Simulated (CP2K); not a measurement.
**Near-edge X-ray absorption of N-methylpyrrole by TDDFT**

Where do the core excitations of N-methylpyrrole lie (C K edge), and which settings decide that?

Main program and level: CP2K 2026.2; linear-response TDDFT with core-valence separation, all-electron GAPW.

## 1. The starting structure

Bond lengths: C1–N2 1.444 Å, N2–C3 1.369 Å, C3–C4 1.378 Å, C4–C5 1.415 Å, N2–C6 1.369 Å, C5–C6 1.378 Å, C1–H7 1.093 Å, C1–H8 1.093 Å, C1–H9 1.093 Å, C3–H10 1.082 Å, C4–H11 1.082 Å, C5–H12 1.082 Å, C6–H13 1.082 Å. Angles: C1–N2–C3 125.2°, C1–N2–C6 125.2°, C3–N2–C6 109.6°, N2–C1–H7 109.1°, N2–C1–H8 108.1°, N2–C1–H9 109.1°, H7–C1–H8 110.5°, H7–C1–H9 109.6°, H8–C1–H9 110.5°, N2–C3–C4 107.8°, N2–C3–H10 121.4°, C4–C3–H10 130.8°, C3–C4–C5 107.4°, C3–C4–H11 125.7°.

## 2. Geometry

The start structure is a rough guess, built from the bonding pattern.

Input file run.inp:

```
&GLOBAL
  PROJECT mol
  RUN_TYPE GEO_OPT
  PRINT_LEVEL LOW
  PREFERRED_DIAG_LIBRARY SCALAPACK
&END GLOBAL
&MOTION
  &GEO_OPT
    OPTIMIZER BFGS
    MAX_ITER 60
    MAX_FORCE 6.0E-4
    MAX_DR 6.0E-3
    RMS_DR 3.0E-3
  &END GEO_OPT
&END MOTION
&FORCE_EVAL
  &DFT
    BASIS_SET_FILE_NAME BASIS_MOLOPT_UZH
    POTENTIAL_FILE_NAME POTENTIAL_UZH
    CHARGE 0
    &MGRID
      CUTOFF 320
      REL_CUTOFF 40
    &END MGRID
    &SCF
      EPS_SCF 1.0E-6
      MAX_SCF 60
    &END SCF
    &XC
      &XC_FUNCTIONAL PBE
      &END XC_FUNCTIONAL
    &END XC
  &END DFT
  &SUBSYS
    &CELL
      ABC 12 12 12
      PERIODIC XYZ
    &END CELL
    &TOPOLOGY
      &CENTER_COORDINATES
      &END CENTER_COORDINATES
    &END TOPOLOGY
    &COORD
      C     1.859400    0.016100    0.251400
      N     0.428000    0.004000    0.058000
      C    -0.353500   -1.119700    0.019400
      C    -1.657400   -0.720700   -0.180200
      C    -1.658300    0.692100   -0.265500
      C    -0.354900    1.113800   -0.115500
      H     2.146100    0.947700    0.746000
      H     2.334700   -0.057300   -0.729700
      H     2.142600   -0.833700    0.877900
      H     0.073400   -2.107300    0.135000
      H    -2.514500   -1.376900   -0.256700
      H    -2.516200    1.333300   -0.420400
      H     0.070700    2.108800   -0.119600
    &END COORD
    &KIND C
      BASIS_SET TZV2P-MOLOPT-PBE-GTH-q4
      POTENTIAL GTH-PBE-q4
    &END KIND
    &KIND N
      BASIS_SET TZV2P-MOLOPT-PBE-GTH-q5
      POTENTIAL GTH-PBE-q5
    &END KIND
    &KIND H
      BASIS_SET TZV2P-MOLOPT-PBE-GTH-q1
      POTENTIAL GTH-PBE-q1
    &END KIND
  &END SUBSYS
&END FORCE_EVAL
```

The run is started by

```console
OMP_NUM_THREADS=2 cp2k.psmp -i run.inp -o run.out
```

Numbers of over 12 decimals in the logs are rounded to 6 here.

The program printed:

```text
 [... set-up and first SCF ...]
    15 DIIS/Diag.  0.43E-06    1.2     0.00000038       -42.5295296236 -5.61E-13
  *** SCF run converged in    15 steps ***
  Electronic density on regular grids:        -32.0000000001       -0.0000000001
  Core density on regular grids:               31.9999999977       -0.0000000023
  Total charge density on r-space grids:       -0.0000000024
  Total charge density g-space grids:          -0.0000000024
  Overlap energy of the core charge distribution:               3.35278e-06
[...]
Total charge density on r-space grids:       -0.0000000023
  Total charge density g-space grids:          -0.0000000023
  Overlap energy of the core charge distribution:               2.99657e-06
  Self energy of the core charge distribution:               -101.350217
  Core Hamiltonian energy:                                     31.730383
  Hartree energy:                                              40.842638
  Exchange-correlation energy:                                -13.753617
  Total energy:                                               -42.530809
 ENERGY| Total FORCE_EVAL ( QS ) energy [hartree]            -42.530809
```

Elapsed: 2.9 min, on 2 threads of Intel Xeon Platinum 8559C (Emerald Rapids), shared host; peak memory 0.99 GiB.

The optimisation converged. Bond lengths (Å): C1–N2 1.453, N2–C3 1.380, N2–C6 1.379, C3–C4 1.385, C4–C5 1.424, C5–C6 1.386, C–H 1.084 to 1.100.

## 3. C K edge, PBEh(45%), aug-cc-pVDZ

One atom of each bonding pattern is excited: C1 (bonded to N and 3 H), C3 (bonded to C, N and H), counted 2 times and C4 (bonded to 2 C and H), counted 2 times.

Input file run.inp:

```
&GLOBAL
  PROJECT mol
  RUN_TYPE ENERGY
  PRINT_LEVEL LOW
  PREFERRED_DIAG_LIBRARY SCALAPACK
&END GLOBAL
&FORCE_EVAL
  &DFT
    BASIS_SET_FILE_NAME EMSL_BASIS_SETS
    POTENTIAL_FILE_NAME POTENTIAL
    AUTO_BASIS RI_XAS MEDIUM
    CHARGE 0
    &MGRID
      CUTOFF 300
      REL_CUTOFF 50
      NGRIDS 5
    &END MGRID
    &QS
      METHOD GAPW
    &END QS
    &POISSON
      PERIODIC NONE
      PSOLVER WAVELET
    &END POISSON
    &SCF
      SCF_GUESS ATOMIC
      EPS_SCF 1.0E-07
      MAX_SCF 60
    &END SCF
    &XC
      &XC_FUNCTIONAL
        &HYB_GGA_XC_PBEH
          _BETA 0.45
        &END HYB_GGA_XC_PBEH
      &END XC_FUNCTIONAL
      &HF
        FRACTION 0.45
        &MEMORY
          MAX_MEMORY 6000
        &END MEMORY
      &END HF
    &END XC
    &XAS_TDP
      &DONOR_STATES
        DEFINE_EXCITED BY_INDEX
        ATOM_LIST 1 3 4
        STATE_TYPES 1s 1s 1s
        N_SEARCH 6
        LOCALIZE
      &END DONOR_STATES
      TAMM_DANCOFF T
      N_EXCITED 30
      GRID C 150 200
      &KERNEL
        RI_REGION 3
        &XC_FUNCTIONAL
          &HYB_GGA_XC_PBEH
            _BETA 0.45
          &END HYB_GGA_XC_PBEH
        &END XC_FUNCTIONAL
        &EXACT_EXCHANGE
          FRACTION 0.45
        &END EXACT_EXCHANGE
      &END KERNEL
    &END XAS_TDP
    &LOCALIZE
    &END LOCALIZE
  &END DFT
  &SUBSYS
    &CELL
      ABC 13 13 13
      PERIODIC NONE
    &END CELL
    &TOPOLOGY
      &CENTER_COORDINATES
      &END CENTER_COORDINATES
    &END TOPOLOGY
    &COORD
      C     1.866098    0.021412    0.238184
      N     0.418256    0.011461    0.112812
      C    -0.364277   -1.122579    0.042741
      C    -1.671278   -0.731971   -0.197173
      C    -1.678036    0.688897   -0.285647
      C    -0.375283    1.119622   -0.093499
      H     2.188473    0.948776    0.726556
      H     2.356636   -0.051882   -0.744052
      H     2.187866   -0.825752    0.856426
      H     0.075306   -2.105221    0.175828
      H    -2.523765   -1.396480   -0.288644
      H    -2.536401    1.329269   -0.457398
      H     0.056406    2.114448   -0.086134
    &END COORD
    &KIND C
      BASIS_SET aug-cc-pVDZ
      POTENTIAL ALL
    &END KIND
    &KIND N
      BASIS_SET aug-cc-pVDZ
      POTENTIAL ALL
    &END KIND
    &KIND H
      BASIS_SET aug-cc-pVDZ
      POTENTIAL ALL
    &END KIND
  &END SUBSYS
&END FORCE_EVAL
```

The program printed:

```text
[banner, memory and clock lines left out]
 [... set-up lines ...]
 [... banner ...]
 TOTAL NUMBERS AND MAXIMUM NUMBERS
  Total number of            - Atomic kinds:                                   3
                             - Atoms:                                         13
                             - Shell sets:                                    83
                             - Shells:                                        89
                             - Primitive Cartesian functions:                151
                             - Cartesian basis functions:                    213
                             - Spherical basis functions:                    201
  Maximum angular momentum of the orbital basis functions:                     2
 SCF PARAMETERS         Density guess:                                    ATOMIC
                        max_scf:                                              60
                        max_scf_history:                                       0
                        max_diis:                                              4
                        eps_scf:                                        1.00E-07
                        eps_scf_history:                                0.00E+00
                        eps_diis:                                       1.00E-01
                        eps_eigval:                                     1.00E-05
                        level_shift [a.u.]:                             0.000000
                        Mixing method:                           DIRECT_P_MIXING
                        No outer SCF
 Extrapolation method: initial_guess
 Number of electrons:                                                         44
 Number of occupied orbitals:                                                 22
 Number of molecular orbitals:                                                22
 Number of orbital functions:                                                201
 Number of independent orbital functions:                                    201
 SCF WAVEFUNCTION OPTIMIZATION
  Step     Update method      Time    Convergence         Total energy    Change
     1 P_Mix/Diag. 0.40E+00   17.5     1.49357796      -251.2264114096 -2.51E+02
     2 P_Mix/Diag. 0.40E+00    3.5     0.75926949      -250.1869069147  1.04E+00
     3 P_Mix/Diag. 0.40E+00    3.3     0.41254926      -249.7149387843  4.72E-01
     4 P_Mix/Diag. 0.40E+00    3.4     0.22630495      -249.4898371880  2.25E-01
     5 P_Mix/Diag. 0.40E+00    3.3     0.12641164      -249.3763032327  1.14E-01
     6 P_Mix/Diag. 0.40E+00    3.3     0.07114140      -249.3161415613  6.02E-02
     7 DIIS/Diag.  0.27E-02    3.4     0.06063075      -249.2829942018  3.31E-02
     8 DIIS/Diag.  0.23E-03    3.3     0.00085976      -249.2376663759  4.53E-02
     9 DIIS/Diag.  0.15E-03    3.3     0.00037752      -249.2376667248 -3.49E-07
    10 DIIS/Diag.  0.13E-03    3.3     0.00034678      -249.2376667199  4.87E-09
    11 DIIS/Diag.  0.51E-04    3.3     0.00013653      -249.2376667413 -2.14E-08
    12 DIIS/Diag.  0.54E-05    3.3     0.00000590      -249.2376667468 -5.43E-09
    13 DIIS/Diag.  0.19E-05    3.3     0.00000186      -249.2376667468 -5.50E-11
    14 DIIS/Diag.  0.84E-06    3.3     0.00000104      -249.2376667468 -7.93E-12
    15 DIIS/Diag.  0.60E-06    3.4     0.00000026      -249.2376667468 -2.84E-12
    16 DIIS/Diag.  0.16E-06    3.4     0.00000012      -249.2376667468  1.42E-13
    17 DIIS/Diag.  0.35E-07    3.4     0.00000004      -249.2376667468  0.00E+00
  *** SCF run converged in    17 steps ***
  Electronic density on regular grids:        -32.7763871326       11.2236128674
  Core density on regular grids:               44.0000000000       -0.0000000000
  Hard and soft densities (Lebedev):         -243.9064117098     -232.6827985099
  Total Rho_soft + Rho1_hard - Rho1_soft      -44.0000003325
  Total charge density (r-space):              -0.0000003325
  Total Rho_soft + Rho0_soft (g-space):        -0.0000004010
  Overlap energy of the core charge distribution:               1.02164e-05
  Self energy of the core charge distribution:               -203.236628
  Core Hamiltonian energy:                                    -40.613784
  Hartree energy:                                              79.863868
  Exchange-correlation energy:                                 -8.418119
  Hartree-Fock Exchange energy:                               -15.744822
  GAPW| Exc from hard and soft atomic rho1:                   -12.207919
  GAPW| local Eh = 1 center integrals:                        -48.880274
  Total energy:                                              -249.237667
  !===========================================================================!
  !                              XAS TDP                                      !
  !    Starting TDDFPT driven X-rays absorption spectroscopy calculations     !
  !===========================================================================!
  # Create and initialize the XAS_TDP environment
 LOCALIZE| The spread relative to a set of orbitals is computed
 LOCALIZE| Orbitals to be localized: Those with index between          1 and        6
 LOCALIZE| Spread defined by the Berry phase operator
 LOCALIZE| Optimal unitary transformation generated by Jacobi algorithm
  XAS_TDP| Reference calculation: Restricted Closed-Shell Kohn-Sham
  XAS_TDP| Tamm-Dancoff Approximation (TDA): On
  XAS_TDP| Transition Dipole Representation: VELOCITY
  XAS_TDP| EPS_PGF_XAS: 1.0E-05 (= EPS_PGF_ORB)
  XAS_TDP| EPS_FILTER: 1.0E-10
  XAS_TDP| Radial Grid(s) Info: Kind,  na,  nr
                                   C, 150, 200
  XAS_TDP| RI Region's Radius:  3.00 Ang
  XAS_TDP| XC Kernel Functional(s) used for the kernel:
 [... set-up lines ...]
  XAS_TDP| Exact Exchange Kernel: Yes
  EXACT_EXCHANGE| Scale: 0.450
  EXACT_EXCHANGE| Potential : Coulomb
  EXACT_EXCHANGE| EPS_SCREENING: 1.0E-08
  XAS_TDP| Overlap matrix occupation:  1.00
  # Localizing core orbitals for better identification
    Spread Functional     sum_in -w_i ln(|z_in|^2)    sum_in w_i(1-|z_in|^2)
                          sum_in w_i(1-|z_in|^2)/n
    Initial Spread (Berry) :                 4.3606386437        4.1476891870
                                             0.6912815312
    Localization by iterative Jacobi rotation
    Localization  for spin   1 converged in      3 iterations
    Spread Functional     sum_in -w_i ln(|z_in|^2)    sum_in w_i(1-|z_in|^2)
                          sum_in w_i(1-|z_in|^2)/n
    Total Spread (Berry) :                   0.5631100769        0.5625274050
                                             0.0937545675
  # Diagonalize localized MOs wrt the KS matrix in the subspace of each excited
    atom for better donor state identification.
  # Assign the relevant subset of the    6  lowest energy MOs to excited atoms
                    Associated    Associated        Distance to   MO spread (Ang^2)
  Spin  MO index    atom index     atom kind    MO center (Ang)   -w_i ln(|z_ij|^2)
     1         2             1             C          8.404E-05           2.756E-02
     1         4             3             C          1.020E-04           2.757E-02
     1         5             4             C          1.706E-05           2.757E-02
  # Integrating the xc kernel on the atomic grids ...
      Excited atom, natoms in RI_REGION:
                 1                    9
                 3                    9
                 4                    8
  # Computing the RI 3-center Coulomb integrals ...
  # Computing the RI 3-center Exchange integrals for batch    1(/   2) of 2 atoms of kind: C
  # Start of calculations for donor state of type 1s for atom   3 of kind C
    The following localized MO(s) have been associated with the donor state(s)
    based on the overlap with the components of a minimal STO basis:
                                             Spin   MO index     overlap(sum)
                                                1          4          0.98898
    The next best overlap for spin 1 is 0.00000 for MO with index    1
    Mulliken population analysis retricted to the associated MO(s) yields:
                                                  Spin  MO index     charge
                                                     1         4      0.989
    Calculations done:
    First singlet XAS excitation energy (eV):                282.608767
  # Start of calculations for donor state of type 1s for atom   4 of kind C
    The following localized MO(s) have been associated with the donor state(s)
    based on the overlap with the components of a minimal STO basis:
                                             Spin   MO index     overlap(sum)
                                                1          5          0.98025
    The next best overlap for spin 1 is 0.00000 for MO with index    1
    Mulliken population analysis retricted to the associated MO(s) yields:
                                                  Spin  MO index     charge
                                                     1         5      0.979
    Calculations done:
    First singlet XAS excitation energy (eV):                282.201593
  # Computing the RI 3-center Exchange integrals for batch    2(/   2) of 1 atoms of kind: C
  # Start of calculations for donor state of type 1s for atom   1 of kind C
    The following localized MO(s) have been associated with the donor state(s)
    based on the overlap with the components of a minimal STO basis:
                                             Spin   MO index     overlap(sum)
                                                1          2          0.99554
    The next best overlap for spin 1 is 0.00000 for MO with index    1
    Mulliken population analysis retricted to the associated MO(s) yields:
                                                  Spin  MO index     charge
                                                     1         2      0.996
    Calculations done:
    First singlet XAS excitation energy (eV):                284.766426
  !===========================================================================!
  !     End of TDDFPT driven X-rays absorption spectroscopy calculations      !
  !===========================================================================!
 ENERGY| Total FORCE_EVAL ( QS ) energy [hartree]           -249.237667
```

Elapsed: 91 s, on 2 threads; peak memory 2.1 GiB.

201 basis functions. The leading line of an atom is its first one with 35 % of the strongest within 2.5 eV of its lowest line over the strength cut. The first lines with a strength over 0.0015, states within 0.01 eV together:

| atom | energy (eV) | states | strength, one atom |
| --- | --- | --- | --- |
| C1 (bonded to N and 3 H) | 284.77 | 1 | 0.0093 |
|  | 285.19 | 1 | 0.0178 |
|  | 285.50 | 1 | 0.0254 |
|  | 285.74 | 1 | 0.0129 |
|  | 286.56 | 1 | 0.0056 |
|  | 286.62 | 1 | 0.0037 |
|  | 286.69 | 1 | 0.0048 |
| C3 (bonded to C, N and H), 2 alike | 282.61 | 1 | 0.0493 |
|  | 284.49 | 1 | 0.0101 |
|  | 285.30 | 1 | 0.0031 |
|  | 285.68 | 1 | 0.0041 |
|  | 285.97 | 1 | 0.0022 |
|  | 286.05 | 1 | 0.0024 |
|  | 286.54 | 1 | 0.0051 |
| C4 (bonded to 2 C and H), 2 alike | 282.20 | 1 | 0.0485 |
|  | 283.81 | 1 | 0.0076 |
|  | 284.12 | 1 | 0.0042 |
|  | 284.37 | 1 | 0.0017 |
|  | 285.36 | 1 | 0.0032 |
|  | 285.76 | 1 | 0.0016 |
|  | 285.90 | 1 | 0.0015 |

On this uncorrected scale the thresholds (GW2X ionisation energy less its shift, from the run below) lie at C1 287.1, C3 286.3 and C4 285.3 eV; lines above them are discretised continuum.

Broadened with Gaussians of full width 0.5 eV, alike atoms added (oscillator strength per eV; rows of zeros left out):

| E (eV) | sum | C1 | C3 | C4 |
| --- | --- | --- | --- | --- |
| 281.50 | 0.001 | 0.000 | 0.000 | 0.001 |
| 281.75 | 0.019 | 0.000 | 0.000 | 0.019 |
| 282.00 | 0.119 | 0.000 | 0.003 | 0.116 |
| 282.25 | 0.222 | 0.000 | 0.044 | 0.178 |
| 282.50 | 0.231 | 0.000 | 0.162 | 0.068 |
| 282.75 | 0.155 | 0.000 | 0.149 | 0.007 |
| 283.00 | 0.034 | 0.000 | 0.034 | 0.000 |
| 283.25 | 0.003 | 0.000 | 0.002 | 0.001 |
| 283.50 | 0.010 | 0.000 | 0.000 | 0.010 |
| 283.75 | 0.031 | 0.000 | 0.000 | 0.031 |
| 284.00 | 0.036 | 0.000 | 0.003 | 0.034 |
| 284.25 | 0.042 | 0.001 | 0.020 | 0.022 |
| 284.50 | 0.055 | 0.008 | 0.038 | 0.009 |
| 284.75 | 0.043 | 0.021 | 0.019 | 0.003 |
| 285.00 | 0.049 | 0.035 | 0.007 | 0.007 |
| 285.25 | 0.090 | 0.059 | 0.015 | 0.015 |
| 285.50 | 0.111 | 0.072 | 0.024 | 0.015 |
| 285.75 | 0.093 | 0.049 | 0.030 | 0.015 |
| 286.00 | 0.057 | 0.015 | 0.027 | 0.014 |
| 286.25 | 0.046 | 0.008 | 0.020 | 0.018 |
| 286.50 | 0.078 | 0.023 | 0.026 | 0.029 |
| 286.75 | 0.079 | 0.026 | 0.023 | 0.030 |
| 287.00 | 0.063 | 0.018 | 0.011 | 0.034 |
| 287.25 | 0.052 | 0.013 | 0.013 | 0.026 |
| 287.50 | 0.063 | 0.015 | 0.030 | 0.018 |
| 287.75 | 0.101 | 0.034 | 0.050 | 0.017 |
| 288.00 | 0.127 | 0.042 | 0.067 | 0.018 |
| 288.25 | 0.117 | 0.043 | 0.050 | 0.024 |
| 288.50 | 0.088 | 0.033 | 0.025 | 0.031 |
| 288.75 | 0.095 | 0.028 | 0.016 | 0.051 |
| 289.00 | 0.085 | 0.026 | 0.013 | 0.046 |
| 289.25 | 0.041 | 0.012 | 0.011 | 0.018 |

(Part 1 of 2 ends here.)

[Banner, clock and machine lines of the logs are left out without a mark of their own.]

[Logs are printed without paths, hosts, clocks, repeated set-up lines and the standing remarks that a program may print on its own settings, such as how far it seeks lower states.]

[Hosts, paths, dates, database ids (printed as entryN), source tags and the programs' standing remarks are cut or masked in the printed files.]
